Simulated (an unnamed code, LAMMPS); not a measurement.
# Molecular dynamics of glassy 63SiO2-9CaO-11ZnO-11SrO-6Sc2O3 (mol %) (98 atoms), part 2 of 3

Wanted: a short trajectory of glassy 63SiO2-9CaO-11ZnO-11SrO-6Sc2O3 (mol %) (98 atoms) with its pair distributions.

unnamed code; Kohn-Sham DFT, PBE, PAW (set soft_2), plane waves.

The cell: 22 Si, 3 Ca, 4 Zn, 4 Sr, 4 Sc and 61 O. The quench rate of 25 K/ps is many orders above laboratory rates. The network of bonds at the start is that of the classical potential that made the cell. The Brillouin zone is sampled at Γ only, in a cell whose shortest periodic width is 11 Å.

So far. Step 3 (Single point at the start): Neighbours are counted within 2.08 Å (O-Si), 2.76 Å (O-Sc), 3.12 Å (O-Sr), 2.38 Å (O-Zn), 2.83 Å (O-Ca).

## Step 4: Dynamics at 300 K

Without a thermostat the total energy must stay constant, which tests forces and time step. The time step is 1.0 fs.

Contents of input.yaml:

```yaml
crystal:
  lattice:
    - [11.06175, 0.0, 0.0]
    - [0.0, 11.06175, 0.0]
    - [0.0, 0.0, 11.06175]
  atoms:
    [... the 98 atom lines of step 3 ...]
kpoints:
  mp_grid: { grid: [1, 1, 1] }
hamiltonian:
  xc: pbe
scf:
  occupations: { method: fermi_dirac, width: 0.05 }
output:
  forces: true
md:
  timestep: 1.0
  n_steps: 260
  ensemble: nve
  temperature: 300
  initial_velocities: maxwell_boltzmann
  seed: 8608
```

Launch:

```console
> dft run input.yaml --threads 4 --pin off --max-ram 8192MiB --backend cpu --events-out ev --progress --plain --runs-dir out
```

Numbers of over 12 decimals in the logs are rounded to 6 here.

What it wrote:

```text
Warning: md: disabling space-group detection — thermal motion breaks the input geometry's symmetry, so no spatial operation reduces the k-mesh or symmetrises the density; time reversal is kept, so that k and −k are solved as one point where they differ and the mesh holds both, and exact exchange and, on two spinor components, a DFT+U term hold to it where the run has them: [...]
[...]
Crystal: 98 atoms, lattice volume = 1353.541 Å³
Basis set: ecut = 420 eV, 26529 PW (Γ), exchange–correlation on 150×150×150 points (8 copies of the dense FFT grid, shifted against one another)
Bands: 406, of which v1, the nominal top of the filled ones, is band 308 counted from 1 (307 counted from 0)
Symmetry: 1 space group operations
k-points: 1
[...]
SCF iter   1: F=—  HF=-90159.288380 eV  |F-HF|=—  |Δ(HF+E_count)|=         —  Δρ=2.37e-3  dr2=1.13e-1  ethr=1.77e-3  ⟨swp⟩=7.0  Hψ=2036  notcnv=0  defer=70
[...]
SCF iter  10: F=-90159.292996 eV  HF=-90159.292995 eV  |F-HF|=6.38e-8  |Δ(HF+E_count)|=   2.63e-7  Δρ=2.53e-6  dr2=9.69e-8  ethr=1.59e-11  ⟨swp⟩=2.0  Hψ=1312  notcnv=0
SCF 1 converged in 10 iterations: F = -90159.292996 eV  dr2 = 9.69e-8
[...]
md step     0: t =     0.00 fs  T =   300.0 K  F+E_penalty+E_count = -90159.29299551 eV  E_kin = 3.761466 eV  conserved = -90155.53152954 eV  (10 SCF iters)
[... from here on, the SCF cycles and remarks between the steps are left out ...]
md step     1: t =     1.00 fs  T =   309.9 K  F+E_penalty+E_count = -90159.41790166 eV  E_kin = 3.885811 eV  conserved = -90155.53209047 eV  (8 SCF iters)
md step     2: t =     2.00 fs  T =   324.1 K  F+E_penalty+E_count = -90159.59619757 eV  E_kin = 4.063146 eV  conserved = -90155.53305160 eV  (9 SCF iters)
md step     3: t =     3.00 fs  T =   341.2 K  F+E_penalty+E_count = -90159.81215078 eV  E_kin = 4.277860 eV  conserved = -90155.53429095 eV  (9 SCF iters)
md step     4: t =     4.00 fs  T =   359.7 K  F+E_penalty+E_count = -90160.04554789 eV  E_kin = 4.509918 eV  conserved = -90155.53563037 eV  (9 SCF iters)
md step     5: t =     5.00 fs  T =   377.9 K  F+E_penalty+E_count = -90160.27445121 eV  E_kin = 4.737568 eV  conserved = -90155.53688356 eV  (4 SCF iters)
md step     6: t =     6.00 fs  T =   394.0 K  F+E_penalty+E_count = -90160.47811589 eV  E_kin = 4.940219 eV  conserved = -90155.53789682 eV  (4 SCF iters)
md step     7: t =     7.00 fs  T =   406.8 K  F+E_penalty+E_count = -90160.63943582 eV  E_kin = 5.100862 eV  conserved = -90155.53857383 eV  (4 SCF iters)
md step     8: t =     8.00 fs  T =   415.3 K  F+E_penalty+E_count = -90160.74653375 eV  E_kin = 5.207656 eV  conserved = -90155.53887808 eV  (4 SCF iters)
md step     9: t =     9.00 fs  T =   419.1 K  F+E_penalty+E_count = -90160.79343845 eV  E_kin = 5.254618 eV  conserved = -90155.53882049 eV  (3 SCF iters)
md step    10: t =    10.00 fs  T =   418.0 K  F+E_penalty+E_count = -90160.78001237 eV  E_kin = 5.241574 eV  conserved = -90155.53843842 eV  (9 SCF iters)
md step    11: t =    11.00 fs  T =   412.6 K  F+E_penalty+E_count = -90160.71137088 eV  E_kin = 5.173583 eV  conserved = -90155.53778826 eV  (4 SCF iters)
md step    12: t =    12.00 fs  T =   403.6 K  F+E_penalty+E_count = -90160.59698543 eV  E_kin = 5.060045 eV  conserved = -90155.53694083 eV  (4 SCF iters)
md step    13: t =    13.00 fs  T =   391.9 K  F+E_penalty+E_count = -90160.44955524 eV  E_kin = 4.913576 eV  conserved = -90155.53597889 eV  (4 SCF iters)
md step    14: t =    14.00 fs  T =   378.7 K  F+E_penalty+E_count = -90160.28367694 eV  E_kin = 4.748681 eV  conserved = -90155.53499606 eV  (4 SCF iters)
md step    15: t =    15.00 fs  T =   365.3 K  F+E_penalty+E_count = -90160.11434102 eV  E_kin = 4.580252 eV  conserved = -90155.53408869 eV  (4 SCF iters)
md step    16: t =    16.00 fs  T =   352.7 K  F+E_penalty+E_count = -90159.95533502 eV  E_kin = 4.421980 eV  conserved = -90155.53335473 eV  (3 SCF iters)
md step    17: t =    17.00 fs  T =   341.7 K  F+E_penalty+E_count = -90159.81770527 eV  E_kin = 4.284828 eV  conserved = -90155.53287758 eV  (3 SCF iters)
md step    18: t =    18.00 fs  T =   333.0 K  F+E_penalty+E_count = -90159.70847434 eV  E_kin = 4.175763 eV  conserved = -90155.53271129 eV  (3 SCF iters)
md step    19: t =    19.00 fs  T =   326.8 K  F+E_penalty+E_count = -90159.62981995 eV  E_kin = 4.096949 eV  conserved = -90155.53287139 eV  (3 SCF iters)
md step    20: t =    20.00 fs  T =   322.7 K  F+E_penalty+E_count = -90159.57888936 eV  E_kin = 4.045568 eV  conserved = -90155.53332144 eV  (8 SCF iters)
md step    21: t =    21.00 fs  T =   320.2 K  F+E_penalty+E_count = -90159.54833680 eV  E_kin = 4.014353 eV  conserved = -90155.53398393 eV  (4 SCF iters)
md step    22: t =    22.00 fs  T =   318.5 K  F+E_penalty+E_count = -90159.52758043 eV  E_kin = 3.992835 eV  conserved = -90155.53474544 eV  (4 SCF iters)
md step    23: t =    23.00 fs  T =   316.6 K  F+E_penalty+E_count = -90159.50466825 eV  E_kin = 3.969203 eV  conserved = -90155.53546506 eV  (4 SCF iters)
[...]
md step   253: t =   253.00 fs  T =   338.3 K  F+E_penalty+E_count = -90159.77719586 eV  E_kin = 4.241363 eV  conserved = -90155.53583310 eV  (4 SCF iters)
md step   254: t =   254.00 fs  T =   328.6 K  F+E_penalty+E_count = -90159.65573369 eV  E_kin = 4.120686 eV  conserved = -90155.53504798 eV  (4 SCF iters)
md step   255: t =   255.00 fs  T =   318.8 K  F+E_penalty+E_count = -90159.53115699 eV  E_kin = 3.996853 eV  conserved = -90155.53430361 eV  (4 SCF iters)
md step   256: t =   256.00 fs  T =   309.6 K  F+E_penalty+E_count = -90159.41499488 eV  E_kin = 3.881317 eV  conserved = -90155.53367796 eV  (3 SCF iters)
md step   257: t =   257.00 fs  T =   301.8 K  F+E_penalty+E_count = -90159.31690324 eV  E_kin = 3.783664 eV  conserved = -90155.53323887 eV  (3 SCF iters)
md step   258: t =   258.00 fs  T =   295.9 K  F+E_penalty+E_count = -90159.24359757 eV  E_kin = 3.710563 eV  conserved = -90155.53303429 eV  (3 SCF iters)
md step   259: t =   259.00 fs  T =   292.3 K  F+E_penalty+E_count = -90159.19812308 eV  E_kin = 3.665042 eV  conserved = -90155.53308132 eV  (4 SCF iters)
md step   260: t =   260.00 fs  T =   290.8 K  F+E_penalty+E_count = -90159.17959636 eV  E_kin = 3.646237 eV  conserved = -90155.53335977 eV  (8 SCF iters)
SCF converged after 8 iterations
Free energy (F): -90159.179596 eV
[...]
Internal energy: -90159.179596 eV  (E = F + TS)
E sigma→0 (E₀):  -90159.179596 eV
Fermi energy:    6.657305 eV
[...]
--- Forces (eV/Å), atoms counted from 1 ---
  atom   1  Si     0.86063185    -1.87307186    -0.12343418
  atom   2  Si     0.61846470    -3.07660445     0.87454946
  atom   3  Si     1.62968789     0.37319641     0.41821300
  atom   4  Si     0.35557583     0.20394608     3.17901481
  atom   5  Si     0.61248340    -3.85300588    -0.72726465
  atom   6  Si     2.25678783    -0.15738378    -0.03732400
  atom   7  Si    -1.42651014     0.59029247     1.19152857
  atom   8  Si    -1.90331978    -0.03835863    -1.18629878
  atom   9  Si    -0.37910714    -1.38798785     0.89680623
  atom  10  Si    -1.00408976     0.07830435     0.27296378
  atom  11  Si     0.71998831     1.88173510    -0.75428175
  atom  12  Si     1.12965486     0.44592899     1.98282913
  atom  13  Si    -1.16614225    -0.52939167    -1.23623462
  atom  14  Si     0.33296519     0.71507777     0.86588550
[...]
atom  97  O      0.44873092    -0.36243680    -0.04386182
  atom  98  O      1.42377772     0.08026596    -0.26788849
  max |Σ_I F_I| component: 1.13e-4 eV/Å
--- MD trajectory: 260 steps, t = 0.0 → 260.0 fs ---
  final state: T = 290.8 K   F+E_penalty+E_count = -90159.17959636 eV   E_kin = 3.646237 eV
  conserved energy: peak-to-peak 7.605e-3 eV (7.760e-5 eV/atom) over 260.0 fs
```

It took 31 min on 4 threads of Arm Neoverse V2, shared host; peak memory 2 GiB.

The program notes that it switched symmetry off.

The trajectory, sampled:

```
time (fs)  T (K)  potential (meV/atom)  conserved (meV/atom)
      0.0    300                   0.0                  0.00
     17.0    342                  -5.4                 -0.01
     35.0    287                   1.7                 -0.02
     52.0    332                  -4.1                 -0.02
     69.0    338                  -4.9                 -0.04
     87.0    369                  -8.9                 -0.05
    104.0    336                  -4.6                 -0.03
    121.0    315                  -1.9                 -0.01
    139.0    347                  -6.0                 -0.03
    156.0    330                  -3.9                 -0.02
    173.0    316                  -2.1                 -0.02
    191.0    399                 -12.7                 -0.05
    208.0    329                  -3.7                 -0.03
    225.0    330                  -3.8                 -0.02
    243.0    301                  -0.2                 -0.02
    260.0    291                   1.2                 -0.02
```

Mean square displacement from the first frame to the last: Si 0.064 Å², Ca 0.16 Å², Zn 0.14 Å², Sr 0.13 Å², Sc 0.059 Å², O 0.12 Å².

Table of mean square displacement by time lag:

```
time lag (fs)  Ca (Å²)   O (Å²)  Sc (Å²)  Si (Å²)  Sr (Å²)  Zn (Å²)
          1.0   1.6e-5   5.2e-5   1.6e-5   3.4e-5   9.7e-6   1.0e-5
         11.0  0.00188  0.00559  0.00178  0.00348  0.00116  0.00125
         17.0  0.00440   0.0113  0.00398  0.00673  0.00273  0.00293
         27.0   0.0105   0.0204  0.00867   0.0106  0.00669  0.00716
         38.0   0.0192   0.0291   0.0143   0.0130   0.0128   0.0136
         49.0   0.0288   0.0369   0.0198   0.0157   0.0203   0.0216
         54.0   0.0331   0.0398   0.0221   0.0170   0.0241   0.0256
         65.0   0.0421   0.0460   0.0273   0.0207   0.0331   0.0353
         76.0   0.0498   0.0543   0.0322   0.0258   0.0427   0.0455
         81.0   0.0527   0.0585   0.0343   0.0280   0.0471   0.0503
         92.0   0.0573   0.0670   0.0380   0.0320   0.0567   0.0605
        103.0   0.0595   0.0750   0.0407   0.0356   0.0661   0.0703
        113.0   0.0598   0.0817   0.0429   0.0394   0.0742   0.0785
        119.0   0.0595   0.0852   0.0445   0.0416   0.0788   0.0830
        130.0   0.0583   0.0907   0.0479   0.0450   0.0866   0.0905
```

Over the second half of 260 fs the temperature averages 342 K with swings of 30 K r.m.s. The conserved energy stays within 0.078 meV/atom, peak to peak. From first frame to last Ca has the largest mean square displacement, 0.16 Å² at the end; the farthest move is 0.90 Å. The count of bonds goes from 168 in the first frame to 172 in the last, by one set of cutoffs: 1 pairs passed out of them and 5 came within. The run spans 0.26 ps, too short for its means to be equilibrium values.

## Step 5: Structure statistics late in the run

The g(r) is a mean over the second half; what follows it is taken at the last frame.

Bonds before and after, by the cutoffs listed below:

```
pair  bonds before  bonds after  mean before (Å)  mean after (Å)  spread before (Å)  spread after (Å)
O-Si            88           88            1.613           1.653              0.037             0.052
O-Sc            20           20            2.109           2.106              0.109             0.150
O-Sr            26           28            2.787           2.724              0.298             0.263
O-Zn            15           16            2.011           2.041              0.076             0.175
O-Ca            19           20            2.529           2.507              0.206             0.227
```

Density 3.07 g/cm³, 13.81 Å³ an atom.

Mean of 15 frames. g(r), total and by pair (bins of 0.2 Å):

```
r (Å)  total   O-O   O-Si  O-Sc  O-Sr  O-Zn  O-Ca
 1.50   0.55  0.00   1.97  0.00  0.00  0.00  0.00
 1.70   3.07  0.00  10.98  0.00  0.00  0.00  0.00
 1.90   0.37  0.00   0.08  2.53  0.00  4.41  0.00
 2.10   0.51  0.00   0.00  6.45  0.00  3.23  0.60
 2.30   0.24  0.01   0.00  0.46  1.15  0.61  3.29
 2.50   0.79  1.24   0.00  0.35  3.12  0.07  3.39
 2.70   1.71  3.78   0.05  0.27  1.95  0.72  1.46
 2.90   0.96  1.61   0.16  0.54  1.27  0.67  0.74
 3.10   0.82  0.80   0.28  0.28  0.67  0.75  0.06
 3.30   0.83  0.79   0.72  0.40  0.34  0.62  0.07
 3.50   1.01  0.99   1.14  0.30  0.46  0.60  0.20
 3.70   1.04  0.77   1.54  0.58  0.78  0.90  0.38
 3.90   0.99  0.65   1.43  1.11  0.84  1.53  0.76
 4.10   1.09  0.63   1.77  1.44  0.92  1.33  1.24
 4.30   1.14  0.82   1.64  1.77  0.80  1.39  1.27
 4.50   1.02  0.93   1.03  1.56  1.08  1.08  1.58
 4.70   1.08  1.16   0.83  1.42  1.45  1.12  2.08
 4.90   1.03  1.14   0.77  1.01  1.51  1.06  1.38
 5.10   0.99  1.33   0.62  0.70  1.18  0.98  0.93
 5.30   1.02  1.33   0.76  0.95  1.00  0.47  0.95
```

Bonds by pair of elements; cutoffs follow the first minimum of g(r), held within bounds set by covalent radii, and pairs that aren't listed don't count as bonded:

```
pair A-B  cutoff (Å)  bonds  mean length (Å)  spread (Å)  shortest (Å)  B about A  A about B
    O-Si        2.16     88             1.65       0.052          1.54       1.44          4
    O-Sc        2.76     20             2.11        0.15          1.92      0.328          5
    O-Sr        3.43     28             2.72       0.263          2.33      0.459          7
    O-Zn        2.48     16             2.04       0.175          1.80      0.262          4
    O-Ca        3.18     20             2.51       0.227          2.13      0.328       6.67
```

How many atoms have how many bonded neighbours:

```
element  mean   2   3   4  5  6  7  8
     Ca  6.67   0   0   0  0  1  2  0
      O  2.82  22  28  11  0  0  0  0
     Sc     5   0   0   1  2  1  0  0
     Si     4   0   0  22  0  0  0  0
     Sr     7   0   0   0  0  1  2  1
     Zn     4   0   1   2  1  0  0  0
```

Bond angles, per cent of each kind in bins of 5°:

```
angle (°)  O-Si-O  O-Sr-O  O-Ca-O  O-Sc-O  Si-O-Sr
    50–55     0.0     3.5     1.8     0.0      0.0
    55–60     0.0     7.1     8.8     0.0      0.0
    60–65     0.0     5.9     3.5     0.0      0.0
    65–70     0.0     4.7     3.5     2.4      0.0
    70–75     0.0     2.4     7.0     2.4      0.0
    75–80     0.0     4.7     8.8     4.9      0.0
    80–85     0.0     8.2    12.3    12.2      3.2
    85–90     0.0     4.7     1.8    12.2     16.1
    90–95     0.8     4.7     3.5    17.1      9.7
   95–100     6.1    10.6     5.3     2.4      9.7
  100–105    19.7     4.7     3.5     7.3      6.5
  105–110    28.0     1.2     5.3     4.9      9.7
  110–115    27.3     8.2     5.3     2.4      6.5
  115–120    11.4     3.5     0.0     9.8      6.5
  120–125     4.5     2.4     1.8     4.9      6.5
  125–130     1.5     4.7     7.0     0.0      9.7
  130–135     0.8     1.2     7.0     0.0      3.2
  135–140     0.0     1.2     1.8     0.0      0.0
  140–145     0.0     4.7     3.5     2.4      3.2
  145–150     0.0     4.7     0.0     4.9      3.2
  150–155     0.0     1.2     1.8     2.4      6.5
  155–160     0.0     1.2     3.5     4.9      0.0
  160–165     0.0     3.5     3.5     0.0      0.0
  165–170     0.0     0.0     0.0     2.4      0.0
  170–175     0.0     0.0     0.0     0.0      0.0
  175–180     0.0     1.2     0.0     0.0      0.0
```

Bond angles (no mean is given where the spread exceeds 20°):

```
  angle  count  mean (°)  spread (°)
 O-Si-O    132       109         6.6
 O-Sr-O     85         -           -
 O-Ca-O     57         -           -
 O-Sc-O     41         -           -
Si-O-Sr     31       111          20
```

Oxygen atoms by the number of network formers (Si, P, Ge, B, Al, As, Ga) bound to them:

```
network formers bound to O  O atoms  per cent
                         0        2       3.3
                         1       30      49.2
                         2       29      47.5
```

Network units: each former by its oxygen neighbours and how many of them bridge to another former:

```
former  O neighbours  bridging O  atoms
    Si             4           1      1
    Si             4           2      8
    Si             4           3     11
    Si             4           4      2
```

Bond length by coordination (bonds to H left out):

```
element  coordination  atoms  mean bond length (Å)
     Ca             6      1                  2.42
     Ca             7      2                  2.54
      O             2     22                  1.69
      O             3     28                  2.04
      O             4     11                  2.30
     Sc             4      1                  2.04
     Sc             5      2                   2.1
     Sc             6      1                  2.16
     Sr             6      1                  2.65
     Sr             7      2                  2.74
     Sr             8      1                  2.75
     Zn             3      1                  1.92
     Zn             4      2                  2.02
     Zn             5      1                  2.14
```

Rings of the network by King's shortest-path rule, up to 12 atoms, one path for each pair of neighbours; H, halogens, alkali and alkaline-earth atoms are left out, and the last column divides by all other atoms, bonded or not:

```
ring size (atoms)  rings  per network atom
                4      3             0.033
                6      7             0.077
                8      9             0.099
               10     25             0.275
               12     17             0.187
```

For some of the pairs, g(r) has its first main peak near 2.7 Å (O-O), 1.6 Å (O-Si), 2.1 Å (O-Sc), 2.5 Å (O-Sr), 2.0 Å (O-Zn) and 2.4 Å (O-Ca). With the cutoffs above, 67 % of Ca atoms have 7, 46 % of O atoms have 3, 50 % of Sc atoms have 5 and all Si atoms have 4 bonded neighbours. The O-Si-O angle averages 109° with a spread of 7°. Counting bonds to Si alone, not to Sc and Zn, 48 % of the oxygens join two of these atoms and 49 % one; 3 % join none. The commonest Si unit has 4 oxygens, 3 of them shared with other formers (11 of 22 atoms). Rings of 10 atoms are the most common (41 % of those counted); sizes run from 4 to 12, where the search stops.

(Continued in part 3 of 3.)

[Logs are printed without paths, hosts, clocks, repeated set-up lines and the standing remarks that a program may print on its own settings, such as how far it seeks lower states.]

[Hosts, paths, dates, database ids (printed as entryN), source tags and the programs' standing remarks are cut or masked in the printed files.]
